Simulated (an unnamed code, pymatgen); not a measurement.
# Powder indexing, worked

The list is the powder pattern of one crystalline phase, taken with neutrons of λ = 1.5402 Å. It contains Ag, Ru and S.

The pattern is calculated, not measured: kinematic powder neutron diffraction, constant wavelength, bound coherent scattering lengths of natural elements, Lorentz factor 1/(sin² θ cos θ), nuclear scattering alone (pymatgen; no thermal factor). Listed are lines of intensity 0.1 or more between 5° and 80°.

2θ in degrees (relative intensity): 12.147 (20), 24.433 (34), 29.291 (1.1), 29.940 (83), 31.814 (94), 37.013 (3.3), 38.501 (28), 42.927 (39), 47.883 (100), 50.076 (11), 51.943 (92), 53.282 (32), 53.554 (7.4), 58.204 (43), 59.075 (12), 60.751 (0.3), 61.118 (24), 62.211 (30), 63.879 (1.3), 65.484 (7.8), 66.482 (11), 69.594 (18), 71.795 (23), 73.316 (53), 75.036 (35), 77.624 (19), 78.763 (14), 78.815 (17)

Q: What are the crystal system, the lattice parameters and the possible space groups?

A cell with hexagonal axes accounts for every line: 1/d² = 4(h² + hk + k²)/(3a²) + l²/c². Least squares over the listed lines gives 4/(3a²) = 0.107789 and 1/c² = 0.004719 Å⁻².

| 2θ (°) | 1/d² obs | hkl | 1/d² calc |
| --- | --- | --- | --- |
| 12.147 | 0.01888 | 002 | 0.01888 |
| 24.433 | 0.07550 | 004 | 0.07551 |
| 29.291 | 0.10779 | 100 | 0.10779 |
| 29.940 | 0.11251 | 101 | 0.11251 |
| 31.814 | 0.12666 | 102 | 0.12667 |
| 37.013 | 0.16988 | 006 | 0.16989 |
| 38.501 | 0.18329 | 104 | 0.18329 |
| 42.927 | 0.22576 | 105 | 0.22577 |
| 47.883 | 0.27768 | 106 | 0.27768 |
| 50.076 | 0.30202 | 008 | 0.30202 |
| 51.943 | 0.32337 | 110 | 0.32337 |
| 53.282 | 0.33903 | 107 | 0.33902 |
| 53.554 | 0.34224 | 112 | 0.34224 |
| 58.204 | 0.39887 | 114 | 0.39887 |
| 59.075 | 0.40981 | 108 | 0.40981 |
| 60.751 | 0.43115 | 200 | 0.43116 |
| 61.118 | 0.43587 | 201 | 0.43588 |
| 62.211 | 0.45003 | 202 | 0.45003 |

(The table shows the first 18 lines; the rest index alike.) Cell: a = 3.5171 Å, c = 14.5570 Å; volume 155.9 Å³.

In the true structure no condition holds for general hkl: the lattice is primitive. Further conditions: hhl: l=2n (conditions on zones mark glide planes, those on rows screw axes). Absences alone leave P31c, P-31c, P6_3mc, P-62c and P6_3/mmc; intensities must choose among them.

The lines alone don't give the cell's content. In the model, 2 formula units of AgRuS2 fill the cell, 19.5 Å³ a site, density 5.82 g/cm³.

The structure behind the pattern is AgRuS₂ in P6_3/mmc (no. 194):

```
site  atom    x    y       z
  2c    Ag  1/3  2/3     1/4
  2a    Ru    0    0       0
  4f     S  1/3  2/3  0.0852
```

A made-up structure: cell and coordinates come from a PBE relaxation of a made-up starting structure.

What the underlying runs cost (AgRuS2), all on 4 threads of AMD EPYC 9R45 (Zen 5), shared host:

| program | run | level | atoms | k-mesh | cutoff | wall time |
| --- | --- | --- | --- | --- | --- | --- |
| pymatgen | neutron powder pattern | – | – | – | – | 0.76 s |
| unnamed code | cell relaxation | PBE | 8 | 8×8×2 | 420 eV | 10 s |

[Logs are printed without paths, hosts, clocks, repeated set-up lines and the standing remarks that a program may print on its own settings, such as how far it seeks lower states.]

[A formula made up here can match a known compound.]
